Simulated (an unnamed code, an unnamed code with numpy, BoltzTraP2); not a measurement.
## Strain and the band edges of Ca2SeO (invented, started as alpha-NaFeO2)

Aim: how do the band edges of Ca2SeO (invented, started as alpha-NaFeO2) move and split under small strains? The cell was relaxed beforehand at this level; its volume lies 7.1 % under that of the starting entry.

Main program and level: unnamed code; DFT LDA, scalar-relativistic, plane waves, PAW.

Most raw output is cut from this account.

## (1) The structure

It takes space group R-3m (No. 166, trigonal). The conventional cell has a = 3.679 Å, b = 3.679 Å, c = 18.513 Å, α = 90.00°, β = 90.00°, γ = 120.00°. Nearest to O lie 6 Ca at 2.48 Å. Se has 6 Ca at 2.79 Å nearest. Nearest to Ca lie 3 O at 2.48 Å and 3 Se at 2.79 Å. Farther neighbours and most contacts between anions are not listed.

## (2) Tight relaxation

The runs that follow take small differences, which need a base closer to rest than an ordinary relaxation gives.

input.yaml

```yaml
crystal:
  lattice:
    - [1.8393854652, 1.0619696935, 6.1708933551]
    - [-1.8393854652, 1.0619696935, 6.1708933551]
    - [0.0, -2.123939387, 6.1708933551]
  atoms:
    - { symbol: O, position: [1.0, 0.0, 0.0] }
    - { symbol: Se, position: [0.5, 0.5, 0.5] }
    - { symbol: Ca, position: [0.2644987009, 0.2644987009, 0.2644987009] }
    - { symbol: Ca, position: [0.7355012991, 0.7355012991, 0.7355012991] }
kpoints:
  mp_grid: { grid: [9, 9, 9] }
hamiltonian:
  xc: lda
scf:
  occupations: { method: fixed }
output:
  forces: true
  stress: true
  eigenvalues: true
relax:
  adjacent_minimum: "off"
  f_tol: 0.001
  max_steps: 60
  cell: { stress_tol: 0.01 }
```

On the command line:

```sh
$ dft run input.yaml --threads 2 --pin off --max-ram 5120MiB --backend cpu --events-out ev --progress --plain --runs-dir out
```

The job ended after 18 s (2 threads of Arm Neoverse V2, shared host; peak memory 0.43 GiB; 36 s of CPU time).

Little changed from the start: no atom moved by 0.005 Å and no cell edge by 0.1 %.

This step gave:

* free energy: -9490.9224 eV
* pressure: -0.001642 GPa
* energy per atom: -2372.7306 eV
* volume per atom: 18.08 Å³
* VBM k: 0, 0, 0
* CBM k: 0.1111, -0.4444, -0.4444
* gap on the ground-state mesh: 1.327 eV
* direct gap on the ground-state mesh: 2.198 eV

## (3) Curvature at the band edges

Central differences along 13 directions give the curvature at each extremum. Two step lengths are used, which the caption names.

input.yaml

```yaml
crystal:
  lattice:
    - [1.8393031759, 1.0619221837, 6.1710973549]
    - [-1.8393031759, 1.0619221837, 6.1710973549]
    - [0.0, -2.1238443674, 6.1710973549]
  atoms:
    - { symbol: O, position: [1.0, 0.0, 0.0] }
    - { symbol: Se, position: [0.5, 0.5, 0.5] }
    - { symbol: Ca, position: [0.2645036892, 0.2645036892, 0.2645036892] }
    - { symbol: Ca, position: [0.7354963108, 0.7354963108, 0.7354963108] }
kpoints:
  mp_grid: { grid: [9, 9, 9] }
hamiltonian:
  xc: lda
scf:
  occupations: { method: gaussian, width: 0.01 }
  n_extra_bands: 10
output:
  eigenvalues: true
  eigenstates:
    kpoints:
      - [0.0, -0.5, -0.5]
      - [0.002341874, -0.502341874, -0.5]
      - [0.001352081, -0.498647919, -0.502704163]
      - [0.007857285, -0.492142715, -0.492142715]
      - [0.002612021, -0.500699889, -0.501912132]
      - [0.000699889, -0.502612021, -0.498087868]
      - [0.007211894, -0.496100015, -0.49444406]
      - [-0.003899985, -0.507211894, -0.50555594]
      [... 151 more points cut here ...]
checkpoint:
  read: start.run
  write: ck
  compress: false
  write_wavefunctions: false
  write_every: 100000
```

Wall time 10 s (2 threads); peak memory 0.42 GiB; 20 s of CPU time.

This step gave:

- gap: 1.283 eV
- least direct gap at the extrema: 2.198 eV

Principal masses from central differences at 0.008 and 0.03 1/Å; none where several bands meet, where no mass tensor could be fitted or where the gap at the point is too small for a parabola. Band extrema:

```csv
band,point,k1,k2,k3,valleys in the zone,degeneracy,E - E_VBM (eV),direct gap there (eV),m1 (m_e),m2 (m_e),m3 (m_e),DOS mass of one valley (m_e),conductivity mass (m_e),non-parabolicity (1/eV)
conduction,F,0,-0.5,-0.5,3,1,1.283,2.242,0.269,0.373,1.53,0.536,0.426,-
conduction,Γ,0,0,0,1,1,2.198,2.198,0.293,0.485,0.485,0.41,0.398,-
valence,Γ,0,0,0,1,2,0,2.198,-,-,-,-,-,-
```

The refined gap is 1.283 eV, 44 meV under the value on the ground-state mesh, which misses an extremum.

## (4) Strained cell: uniform, +0.5 %

Uniform scaling of the cell gives the volume potentials and the stiffness against it.

The cell differs from the one that the last finished run ended in (a 6.526 → 6.559 Å, b 6.526 → 6.559 Å, c 6.526 → 6.559 Å).

input.yaml

```yaml
crystal:
  lattice:
    - [1.8484996918, 1.0672317946, 6.2019528416]
    - [-1.8484996918, 1.0672317946, 6.2019528416]
    - [0.0, -2.1344635893, 6.2019528416]
  atoms:
    - { symbol: O, position: [1.0, 0.0, 0.0] }
    - { symbol: Se, position: [0.5, 0.5, 0.5] }
    - { symbol: Ca, position: [0.2645036892, 0.2645036892, 0.2645036892] }
    - { symbol: Ca, position: [0.7354963108, 0.7354963108, 0.7354963108] }
kpoints:
  mp_grid: { grid: [9, 9, 9] }
hamiltonian:
  xc: lda
scf:
  occupations: { method: gaussian, width: 0.01 }
  n_extra_bands: 8
output:
  forces: true
  stress: true
  eigenvalues: true
  eigenstates:
    kpoints: [[0.0, 0.5, 0.5], [0.5, 0.0, 0.5], [0.5, 0.5, 0.0], [0.0, 0.0, 0.0]]
  write_potential: true
  volumetric_format: npy
relax:
  adjacent_minimum: "off"
  f_tol: 0.002
  max_steps: 30
```

Wall time 16 s (2 threads); peak memory 0.43 GiB; 31 s of CPU time.

Hardly anything moved in the relaxation; the energy changed by under 0.2 meV an atom.

From the run's Fermi level; bands 1 to 21 are filled. Levels at the listed points:

```csv
k1,k2,k3,band 19 (eV),band 20 (eV),band 21 (eV),band 22 (eV),band 23 (eV),band 24 (eV)
0,0.5,0.5,-3.242,-2.552,-1.629,0.6436,3.883,4.076
0.5,0,0.5,-3.242,-2.552,-1.629,0.6436,3.883,4.076
0.5,0.5,0,-3.242,-2.552,-1.629,0.6436,3.883,4.076
0,0,0,-2.023,-0.687,-0.687,1.461,2.827,2.827
```

The pressure is -1.17 GPa.

## (5) Strained cell: uniform, -0.5 %

The same strain reversed: the difference of the two runs gives the linear term.

The cell differs from the one that the last finished run ended in (a 6.559 → 6.494 Å, b 6.559 → 6.494 Å, c 6.559 → 6.494 Å).

input.yaml: that of step 4 with these lines changed.

```diff
@@ -2,5 +2,5 @@
   lattice:
-    - [1.8484996918, 1.0672317946, 6.2019528416]
-    - [-1.8484996918, 1.0672317946, 6.2019528416]
-    - [0.0, -2.1344635893, 6.2019528416]
+    - [1.83010666, 1.0566125728, 6.1402418681]
+    - [-1.83010666, 1.0566125728, 6.1402418681]
+    - [0.0, -2.1132251456, 6.1402418681]
   atoms:
```

Elapsed: 15 s, on 2 threads; peak memory 0.43 GiB; 30 s of CPU time.

No atom moved by 0.005 Å in the relaxation.

From the run's Fermi level; bands 1 to 21 are filled. Levels at the listed points:

```
 k1   k2   k3  band 19 (eV)  band 20 (eV)  band 21 (eV)  band 22 (eV)  band 23 (eV)  band 24 (eV)
  0  0.5  0.5        -3.318        -2.564        -1.615        0.5945         3.992         4.173
0.5    0  0.5        -3.318        -2.564        -1.615        0.5945         3.992         4.173
0.5  0.5    0        -3.318        -2.564        -1.615        0.5945         3.992         4.173
  0    0    0         -2.03        -0.639        -0.639         1.609         2.842         2.842
```

The pressure is 1.25 GPa.

## (6) Strained cell: along x, +0.5 %

A stretch along x gives the potentials and stresses for that axis.

input.yaml: that of step 5 with these lines changed.

```diff
@@ -2,5 +2,5 @@
   lattice:
-    - [1.83010666, 1.0566125728, 6.1402418681]
-    - [-1.83010666, 1.0566125728, 6.1402418681]
-    - [0.0, -2.1132251456, 6.1402418681]
+    - [1.8484996918, 1.0619221837, 6.1710973549]
+    - [-1.8484996918, 1.0619221837, 6.1710973549]
+    - [0.0, -2.1238443674, 6.1710973549]
   atoms:
```

Wall time 46 s (2 threads); peak memory 0.58 GiB; 90 s of CPU time.

Relaxation path:

| step | energy less that of the first step (eV) | largest force component (eV/Å) |
| --- | --- | --- |
| 1 | 0.0000 | 0.0210 |
| 2 | -0.0001 | 0.0168 |
| 3 | -0.0001 | 0.0055 |
| 4 | -0.0001 | 0.0000 |

The run keeps the 4 symmetry operations that it works with, so distortions that break them were not tested.

The relaxed structure:

```cif
data_structure
_symmetry_space_group_name_H-M 'P 1'
_symmetry_Int_Tables_number 1
_cell_length_a 6.5289
_cell_length_b 6.5289
_cell_length_c 6.5263
_cell_angle_alpha 32.774
_cell_angle_beta 32.774
_cell_angle_gamma 32.893
_cell_volume 72.68
loop_
_atom_site_label
_atom_site_type_symbol
_atom_site_fract_x
_atom_site_fract_y
_atom_site_fract_z
_atom_site_occupancy
O1 O 0.00000 0.00000 0.00000 1
Se2 Se 0.50000 0.50000 0.50000 1
Ca3 Ca 0.26363 0.26363 0.26616 1
Ca4 Ca 0.73637 0.73637 0.73384 1
```

From the run's Fermi level; bands 1 to 21 are filled. Levels at the listed points:

```csv
k1,k2,k3,band 19 (eV),band 20 (eV),band 21 (eV),band 22 (eV),band 23 (eV),band 24 (eV)
0,0.5,0.5,-3.254,-2.554,-1.619,0.6326,3.928,4.106
0.5,0,0.5,-3.254,-2.554,-1.619,0.6326,3.928,4.106
0.5,0.5,0,-3.26,-2.547,-1.666,0.6208,3.921,4.123
0,0,0,-2.015,-0.7012,-0.665,1.52,2.807,2.843
```

From the first step to the last the energy fell by 0.000 eV, and the largest move was 0.005 Å (Ca4 and 1 other atom alike).

## (7) Strained cell: along x, -0.5 %

input.yaml: that of step 6 with these lines changed.

```diff
@@ -2,4 +2,4 @@
   lattice:
-    - [1.8484996918, 1.0619221837, 6.1710973549]
-    - [-1.8484996918, 1.0619221837, 6.1710973549]
+    - [1.83010666, 1.0619221837, 6.1710973549]
+    - [-1.83010666, 1.0619221837, 6.1710973549]
     - [0.0, -2.1238443674, 6.1710973549]
```

Wall time 46 s (2 threads); peak memory 0.57 GiB.

Step by step:

| step | energy less that of the first step (eV) | largest force component (eV/Å) |
| --- | --- | --- |
| 1 | 0.0000 | 0.0209 |
| 2 | -0.0001 | 0.0155 |
| 3 | -0.0001 | 0.0062 |
| 4 | -0.0001 | 0.0000 |

Forces are held to the 4 operations that the run works with; a distortion that breaks them can't arise in this run.

The relaxed structure:

```xyz
4
Lattice="1.8301 1.0619 6.1711 -1.8301 1.0619 6.1711 0.0000 -2.1238 6.1711" Properties=species:S:1:pos:R:3 pbc="T T T"
O     1.8301    1.0619    6.1711
Se    0.0000    0.0000    9.2566
Ca    0.0000    0.0052    4.8974
Ca    0.0000   -0.0052   13.6159
```

From the run's Fermi level; bands 1 to 21 are filled. Levels at the listed points:

```csv
k1,k2,k3,band 19 (eV),band 20 (eV),band 21 (eV),band 22 (eV),band 23 (eV),band 24 (eV)
0,0.5,0.5,-3.319,-2.575,-1.639,0.5933,3.933,4.127
0.5,0,0.5,-3.319,-2.575,-1.639,0.5933,3.933,4.127
0.5,0.5,0,-3.312,-2.583,-1.591,0.6048,3.941,4.112
0,0,0,-2.051,-0.6748,-0.6376,1.535,2.813,2.85
```

## (8) Strained cell: along z, +0.5 %

A stretch along z gives the potentials and stresses for that axis.

The cell differs from the one that the last finished run ended in (a 6.524 → 6.556 Å, b 6.524 → 6.556 Å, c 6.526 → 6.556 Å).

input.yaml: that of step 7 with these lines changed.

```diff
@@ -2,5 +2,5 @@
   lattice:
-    - [1.83010666, 1.0619221837, 6.1710973549]
-    - [-1.83010666, 1.0619221837, 6.1710973549]
-    - [0.0, -2.1238443674, 6.1710973549]
+    - [1.8393031759, 1.0619221837, 6.2019528416]
+    - [-1.8393031759, 1.0619221837, 6.2019528416]
+    - [0.0, -2.1238443674, 6.2019528416]
   atoms:
```

Wall time 15 s (2 threads); peak memory 0.43 GiB.

From the run's Fermi level; bands 1 to 21 are filled. Levels at the listed points:

```
 k1   k2   k3  band 19 (eV)  band 20 (eV)  band 21 (eV)  band 22 (eV)  band 23 (eV)  band 24 (eV)
  0  0.5  0.5          -3.3        -2.576        -1.615        0.6145         3.894         4.087
0.5    0  0.5          -3.3        -2.576        -1.615        0.6145         3.894         4.087
0.5  0.5    0          -3.3        -2.576        -1.615        0.6145         3.894         4.087
  0    0    0        -2.057       -0.6582       -0.6582         1.478         2.836         2.836
```

## (9) Strained cell: along z, -0.5 %

The cell differs from the one that the last finished run ended in (a 6.556 → 6.497 Å, b 6.556 → 6.497 Å, c 6.556 → 6.497 Å, α 32.6 → 32.9°, β 32.6 → 32.9°, γ 32.6 → 32.9°).

input.yaml: that of step 8 with these lines changed.

```diff
@@ -2,5 +2,5 @@
   lattice:
-    - [1.8393031759, 1.0619221837, 6.2019528416]
-    - [-1.8393031759, 1.0619221837, 6.2019528416]
-    - [0.0, -2.1238443674, 6.2019528416]
+    - [1.8393031759, 1.0619221837, 6.1402418681]
+    - [-1.8393031759, 1.0619221837, 6.1402418681]
+    - [0.0, -2.1238443674, 6.1402418681]
   atoms:
```

The job ended after 15 s (2 threads; peak memory 0.43 GiB; 30 s of CPU time).

From the run's Fermi level; bands 1 to 21 are filled. Levels at the listed points:

```
 k1   k2   k3  band 19 (eV)  band 20 (eV)  band 21 (eV)  band 22 (eV)  band 23 (eV)  band 24 (eV)
  0  0.5  0.5        -3.258         -2.54        -1.629         0.624         3.981          4.16
0.5    0  0.5        -3.258         -2.54        -1.629         0.624         3.981          4.16
0.5  0.5    0        -3.258         -2.54        -1.629         0.624         3.981          4.16
  0    0    0        -1.997       -0.6682       -0.6682         1.591         2.833         2.833
```

## (10) Deformation potentials

Levels of different cells share no zero. Differences between bands need none; single edges are taken against a deep semicore band.

This step: DFT LDA, scalar-relativistic, plane waves, PAW (unnamed code with numpy post-processing).

This step gave:

- modulus for uniform scaling (Voigt): 80.4 GPa
- conduction volume potential: 1.889 eV, from the deepest semicore band
- valence volume potential: -1.349 eV, from the deepest semicore band
- longitudinal constants: 131.3, 131.3, 145.1 GPa, along x, y and z of the run's Cartesian frame, ions relaxed
- effective acoustic potentials: 2.04, 3.81 eV, electrons and holes, as the scattering model takes them: the volume part, with a shear part where a uniaxial potential or b and d were obtained; below cubic symmetry the r.m.s. over the strain directions that were run, each counted once
- bulk modulus: 80.4 GPa
- volume deformation potential of the gap: 3.238 eV, dE_gap/dlnV
- pressure coefficient of the gap: -41 meV/GPa

Central differences at +-0.005; hydro per unit volume strain; mean over a degenerate set; potential at the nuclei: smooth potential under a Gaussian of 0.2 Å, mean over atoms; neither reference gives absolute potentials. Deformation, by row:

| strain | band | point | kx (Å⁻¹) | ky (Å⁻¹) | kz (Å⁻¹) | dE/d(strain), from the electrostatic potential at the nuclei (eV) | the same from the deepest semicore band (eV) | lowest branch less the mean (eV) | highest branch less the mean (eV) |
| --- | --- | --- | --- | --- | --- | --- | --- | --- | --- |
| hydro | conduction | F | 0.854 | 0.493 | -0.339 | - | 1.889 | - | - |
| hydro | valence | Γ | 0 | 0 | 0 | - | -1.349 | 0 | 0 |
| xx | conduction | F | 0.854 | 0.493 | -0.339 | - | 3.424 | - | - |
| xx | conduction | F | 0 | -0.986 | -0.339 | - | 1.095 | - | - |
| xx | valence | Γ | 0 | 0 | 0 | - | -3.186 | -3.672 | 3.672 |
| zz | conduction | F | 0.854 | 0.493 | -0.339 | - | 0.369 | - | - |
| zz | valence | Γ | 0 | 0 | 0 | - | 2.324 | 0 | 0 |

One per cent more volume, by uniform scaling, moves the gap of 1.28 eV by +32 meV.

## (11) Results

| Item | Value |
| --- | --- |
| modulus for uniform scaling (Voigt) | 80.4 GPa |
| conduction volume potential | 1.889 eV, from the deepest semicore band |
| valence volume potential | -1.349 eV, from the deepest semicore band |
| longitudinal constants | 131.3, 131.3, 145.1 GPa, along x, y and z of the run's Cartesian frame, ions relaxed |
| effective acoustic potentials | 2.04, 3.81 eV, electrons and holes, as the scattering model takes them: the volume part, with a shear part where a uniaxial potential or b and d were obtained; below cubic symmetry the r.m.s. over the strain directions that were run, each counted once |
| bulk modulus | 80.4 GPa |
| volume deformation potential of the gap | 3.238 eV, dE_gap/dlnV |
| pressure coefficient of the gap | -41 meV/GPa |

In words: The gap changes by 3.24 eV per unit of uniform volume strain, and by -41 meV per GPa of hydrostatic pressure. Uniform shrinking of the cell narrows the gap. Differences between bands need no reference. Shifts of a single edge depend on the reference, and the one used here is not absolute. Spin–orbit coupling is left out, which can shift and split bands of the heavier elements. The structure was built on a prototype and is not known to exist; its stability against other structures was not tested.

[Launcher and loader lines and one remark on files are left out of these logs.]

[Logs are printed without paths, hosts, clocks, repeated set-up lines and the standing remarks that a program may print on its own settings, such as how far it seeks lower states.]

[Hosts, paths, dates, database ids (printed as entryN), source tags and the programs' standing remarks are cut or masked in the printed files.]
